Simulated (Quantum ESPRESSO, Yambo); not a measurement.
# PtS2 (1T monolayer): Bethe-Salpeter spectra with Yambo, part 4 of 4

Wanted: excitons and ε₂ of PtS2 (1T monolayer).

Quantum ESPRESSO 7.5 and Yambo 5.3.0; PBE and many-body steps on it, plane waves. Known limits of the many-body steps: not at the basis limit; no spin polarisation; d states lean on the start; no spin-orbit coupling; bindings not settled in the k mesh.

So far. Step 15 (k mesh (9×9×1)): The lowest state lies at 2.280 eV, 0.828 eV under the direct gap. Step 16 (Empty states on the mesh, 12×12×1 mesh, 34 bands): On this mesh the gap is 1.767 eV.

## 17. Conversion and set-up

This step: Yambo 5.3.0; conversion and set-up on PBE, plane waves, norm-conserving pseudopotentials.

Run with:

```bash
$ (cd o/x.save; p2y > p2y.log; mv SAVE ../..); yambo > setup.log
```

The program printed:

```text
 Yambo, version 5.3.0

 [02] CORE Variables Setup
 =========================

  [02.01] Unit cells
  ==================

  Cell kind             :  HCP
  Atoms in the cell     :  Pt  S
  number of Pt atoms    :  1
  number of S  atoms    :  2

  List of atomic masses
  Mass of Pt    :  195.0800
  Mass of S     :  32.06000

  List of atomic coordinates    : [cc]
  Pt1       :   0.00000   0.00000  14.17295  order 1
  S1       : -0.33765E-09   3.8988       16.493      order 2
  S2       :   3.37650   1.94942  11.85264  order 3

[...]
rlu = crystal or reduced units; cc = cartesian coordinates; iku = interal k-units

 Q [ 1]         [rlu]:  0.000000  0.000000  0.000000
 Q [ 2]         [rlu]:  0.24227E-17  0.83333E-01   0.0000
 Q [ 3]         [rlu]:  0.48455E-17  0.16667       0.0000
[...]
Q [ 8]         [rlu]:  0.083333  0.083333  0.000000
 Q [ 9]         [rlu]:  0.083333  0.166667  0.000000
 Q [10]         [rlu]:  0.083333  0.250000  0.000000
     [... 7 further rows ...]
 Q [18]         [rlu]:  0.250000  0.333333  0.000000
 Q [19]         [rlu]:  0.333333  0.333333  0.000000

  [03.01] X indexes
  =================

   [03.01.01] Sigma indexes
   ========================

 [06] Game Over & Game summary
```

## 18. k mesh (12×12×1)

This step: Bethe-Salpeter equation on PBE with a scissors shift, plane waves, norm-conserving pseudopotentials.

File bse11.in:

```
optics
bss
bse
em1s
dipoles
rim_cut
rim_w
RandQpts= 3000000
RandGvec= 100 RL
CUTGeo= "slab z"
RandGvecW= 9 RL
Chimod= "HARTREE"
BSKmod= "SEX"
BSEmod= "resonant"
BSSmod= "h"
BSENGexx= 30 Ry
BSENGBlk= 4 Ry
% BSEQptR
 1 | 1 |
%
% BSEBands
 12 | 17 |
%
% BEnRange
 0 | 6 | eV
%
% BDmRange
 0.1 | 0.1 | eV
%
BEnSteps= 121
% BLongDir
 1 | 0 | 0 |
%
% BndsRnXs
 1 | 34 |
%
NGsBlkXs= 4 Ry
% LongDrXs
 1 | 1 | 0 |
%
% KfnQP_E
 1.232 | 1.0 | 1.0 |
%
BSHayTrs= -0.02
```

Run with:

```bash
$ OMP_NUM_THREADS=1 mpirun -n 4 yambo -F bse11.in -J bse11 -C bse11 > bse11.log
```

The program printed:

```text
 Yambo, version 5.3.0

 [02] CORE Variables Setup
 =========================

  [... cell, symmetries and grids as in the set-up ...]

  [02.05] Energies & Occupations
  ==============================

  [X] === General ===
  [X] Electronic Temperature                        :  0.000000  0.000000 [eV K]
  [X] Bosonic    Temperature                        :  0.000000  0.000000 [eV K]
  [X] Finite Temperature mode                       : no
  [X] El. density                                   :  0.18084E+24 [cm-3]
[...]
[09.01.05.04] Screened interaction header I/O
    =============================================

    [09.01.05.05] Main kernel loop
    ==============================

    [09.01.05.06] Wave-Function Phases
    ==================================

    [BSE] WF phases found       :  87.71930 [o/o]

   [09.01.06] BSE solver(s) @q1
   ============================

   [09.01.07] Haydock Solver in the optics basis @q1 using the hermitian scheme
   ============================================================================

   Accuracy (requested)      : -0.020000 [o/o]
   Accuracy (reached)        :  0.014792 [o/o]
   Iterations                :   32

 [12] Game Over & Game summary
```

This step gave:

| Item | Value |
| --- | --- |
| transitions in the window | 1152 |
| direct gap of the transition levels | 3.139 eV |

The window of bands is narrower than in the first exciton run, so this row is not like for like with it.

## 19. The runs together

| run | mesh | transitions | broadening (eV) | direct gap (eV) | lowest state (eV) | binding (eV) | tallest peak (eV) | height |
| --- | --- | --- | --- | --- | --- | --- | --- | --- |
| excitons | 6×6×1 | 1620 | 0.1 | 3.297 | 2.293 | 1.004 | 2.40 | 51.8 |
| levels from G0W0 | 6×6×1 | 432 | 0.1 | 3.297 | 2.315 | 0.981 | 2.50 | 39.7 |
| triplet (no exchange term) | 6×6×1 | 432 | 0.1 | 3.297 | 2.180 | 1.117 | - | - |
| beyond Tamm-Dancoff | 6×6×1 | 432 | 0.1 | 3.297 | 2.293 | 1.004 | 2.35 | 48.0 |
| finite momentum (q 2) | 6×6×1 | 288 | 0.1 | - | 2.308 | - | 5.00 | 0.345 |
| finite momentum (q 3) | 6×6×1 | 288 | 0.1 | - | 2.320 | - | 5.15 | 0.378 |
| RPA with local fields (no direct term) | 6×6×1 | 1620 | 0.1 | 3.297 | - | - | 3.55 | 18.8 |
| k mesh (9×9×1) | 9×9×1 | 972 | 0.1 | 3.108 | 2.280 | 0.828 | 2.45 | 59.8 |
| k mesh (12×12×1) | 12×12×1 | 1152 | 0.1 | 3.139 | - | - | 2.50 | 64.1 |

## 20. What came out

| Item | Value |
| --- | --- |
| excitons | lowest state 2.293 eV (not settled in the k mesh) |
| levels from G0W0 | lowest state 2.315 eV (not settled in the k mesh) |
| triplet (no exchange term) | lowest state 2.180 eV (not settled in the k mesh) |
| beyond Tamm-Dancoff | lowest state 2.293 eV (not settled in the k mesh) |
| finite momentum (q 2) | lowest state 2.308 eV (not settled in the k mesh) |
| finite momentum (q 3) | lowest state 2.320 eV (not settled in the k mesh) |
| RPA with local fields (no direct term) | tallest peak 3.5 eV |
| k mesh (9×9×1) | lowest state 2.280 eV (not settled in the k mesh) |
| k mesh (12×12×1) | tallest peak 2.5 eV |

**Reading.** On the 6×6×1 mesh the lowest exciton lies at 2.293 eV, 1.004 eV below the direct gap. That state is dark or weak; the first strong one lies at 2.351 eV. Bindings below are those of the lowest state. Levels from G0W0, against «excitons (6×6×1)»: the lowest state moves by +0.022 eV (keys changed: BSEBands, BEnSteps, KfnQP_E, BEnRange and the band window). Triplet (no exchange term), against «excitons (6×6×1)»: the lowest state moves by −0.114 eV (keys changed: BSEBands, BSENGexx, BEnSteps, BEnRange and the band window). Triplets are dark. Beyond Tamm-Dancoff, against «excitons (6×6×1)»: the lowest state stays within 0.01 eV (keys changed: BSEBands, BSEmod, BEnSteps, BEnRange and the band window). Finite momentum (q 2), against «excitons (6×6×1)»: the lowest state moves by +0.014 eV (keys changed: BSEBands, BSEQptR, BEnSteps, BEnRange and the band window). Finite momentum (q 3), against «excitons (6×6×1)»: the lowest state moves by +0.027 eV (keys changed: BSEBands, BSEQptR, BEnSteps, BEnRange and the band window). RPA with local fields (no direct term), against «excitons (6×6×1)»: the tallest peak goes from 2.40 eV to 3.55 eV (keys changed: BSKmod, BSSmod and BSHayTrs). k mesh (9×9×1), against «excitons (6×6×1)»: the lowest state moves by −0.013 eV (keys changed: BndsRnXs, NGsBlkXs, BSEBands, BSENGBlk, BEnSteps, BEnRange, the mesh and the band window). k mesh (12×12×1), against «k mesh (9×9×1)»: the tallest peak goes from 2.45 eV to 2.50 eV (keys changed: BSEBands, BSSmod, BEnSteps, BSHayTrs, BEnRange, the mesh and the band window). A rigid shift treats all transitions alike. In the G0W0 table the openings from the upper filled bands to the empty bands at the same k run from +0.91 to +1.78 eV (median +1.32), where the shift is +1.23 eV, so peaks stand off by such differences. Lines within a few meV of each other can be one level split by numerical noise, or distinct levels. Screening is static and electronic alone, and only transitions inside the band window count. The runs have no spin polarisation. For a closed low-spin shell that is the natural state; where a d or f shell is open it is a constraint, and the gap is then not the crystal's own. With d states at the gap, one-shot GW leans hard on its start. The many-body steps are scalar-relativistic: spin-orbit coupling is not in them.

[Paths, hosts, dates, memory and timing lines, banners, echoed tables and standing remarks are left out of the program output.]

[Logs are printed without paths, hosts, clocks, repeated set-up lines and the standing remarks that a program may print on its own settings, such as how far it seeks lower states.]

[Runs of the session that timed out or met a known fault of the program may be left out.]

[Hosts, paths, dates, database ids (printed as entryN), source tags and the programs' standing remarks are cut or masked in the printed files.]
